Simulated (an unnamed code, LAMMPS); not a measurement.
# Settings and their price: amorphous Si (60 atoms)

Density of this cell: 2.24 g/cm³. The cell holds 60 atoms: 60 Si. Its edges and angles: a = 10.763 Å, b = 10.763 Å, c = 10.763 Å, α = 90.0°, β = 90.0°, γ = 90.0°. 60 atoms (60 Si) placed at random at 2.24 g/cm³, melted at 2500 K for 10 ps at fixed volume with the EDIP (Justo, Bazant, Kaxiras, Bulatov and Yip, Phys. Rev. B 58, 2539 (1998)). Quenched from 2500 K to 300 K at 5 K/ps and fixed volume, held 5 ps.

Geometry: as built.

Reference run: Kohn-Sham DFT, PBE, PAW (set soft_2), plane waves (unnamed code), cutoff 420 eV, Γ point, fermi-dirac smearing of 0.025 eV.

| Quantity | Value |
| --- | --- |
| r.m.s. force component | 0.5508 eV/Å |
| pressure | 0.338 GPa |
| gap (highest filled to lowest empty level) | 0.0218 eV |
| SCF cycles | 11 |
| time | 7.9 s on 4 threads of Intel Xeon Platinum 8375C at 2.90GHz (Ice Lake), shared host |

In doubt: the hybrid run may have settled on a false gap or state (in some of the runs), so the values of those runs are not to be relied on; a hybrid run on one k-point (in some of the runs), which bears on gaps, levels and energies.

**Question.** The same geometry is run again with each of these changes. How far do the results move, and how long does each run take?
- functional HSE06
- functional r2SCAN (500 eV)
- functional LDA
- functional HSE06, support functions
- functional PBE0
- functional PBEsol
- functional B3LYP
- scf.initial_density.chi_scale = 0.3

Differences are against the plane-wave reference (Kohn-Sham DFT, PBE, PAW (set soft_2), plane waves), whose r.m.s. force component is 0.551 eV/Å. Energies are set beside the reference only for runs with its functional, potentials and electron count. Times are for 4 threads of Intel Xeon Platinum 8375C at 2.90GHz (Ice Lake), shared host. The reference's time includes grids, which some other runs skip.

```tsv
run	Δ force, r.m.s. (meV/Å)	share of r.m.s. force (%)	Δ energy (meV/atom)	Δ pressure (GPa)	cycles	time	host memory (GiB)
reference	-	-	-	-	11	7.9 s	1.1
functional HSE06	122	22.1	-	-1.62	47	6.5 min	2.3
functional r2SCAN (500 eV)	81.0	14.7	-	-1.14	10	26 s	2.9
functional LDA	36.8	6.68	-	-3.15	9	7.1 s	0.99
functional HSE06, support functions	122	22.1	-	-1.63	14	4.6 min	5.7
functional PBE0	111	20.2	-	-1.83	42	12 min	3.2
functional PBEsol	22.3	4.05	-	-1.78	9	8.6 s	1.1
functional B3LYP	154	28.0	-	1.11	55	16 min	3.3
scf.initial_density.chi_scale = 0.3	0.013	0.0024	0	0	13	5.5 s	1.1
```

Among the changes of functional, dispersion, potentials or spin set against this reference that can be judged, functional r2SCAN (500 eV) moves the forces most, by 81 meV/Å r.m.s. (15 %). Left aside, for changing more than the model or being in doubt: functional HSE06 (122 meV/Å), functional HSE06, support functions (122 meV/Å), functional PBE0 (111 meV/Å) and functional B3LYP (154 meV/Å). The setting scf.initial_density.chi_scale = 0.3 changes forces by 0.013 meV/Å r.m.s. 

[Logs are printed without paths, hosts, clocks, repeated set-up lines and the standing remarks that a program may print on its own settings, such as how far it seeks lower states.]

[Hosts, paths, dates, database ids (printed as entryN), source tags and the programs' standing remarks are cut or masked in the printed files.]
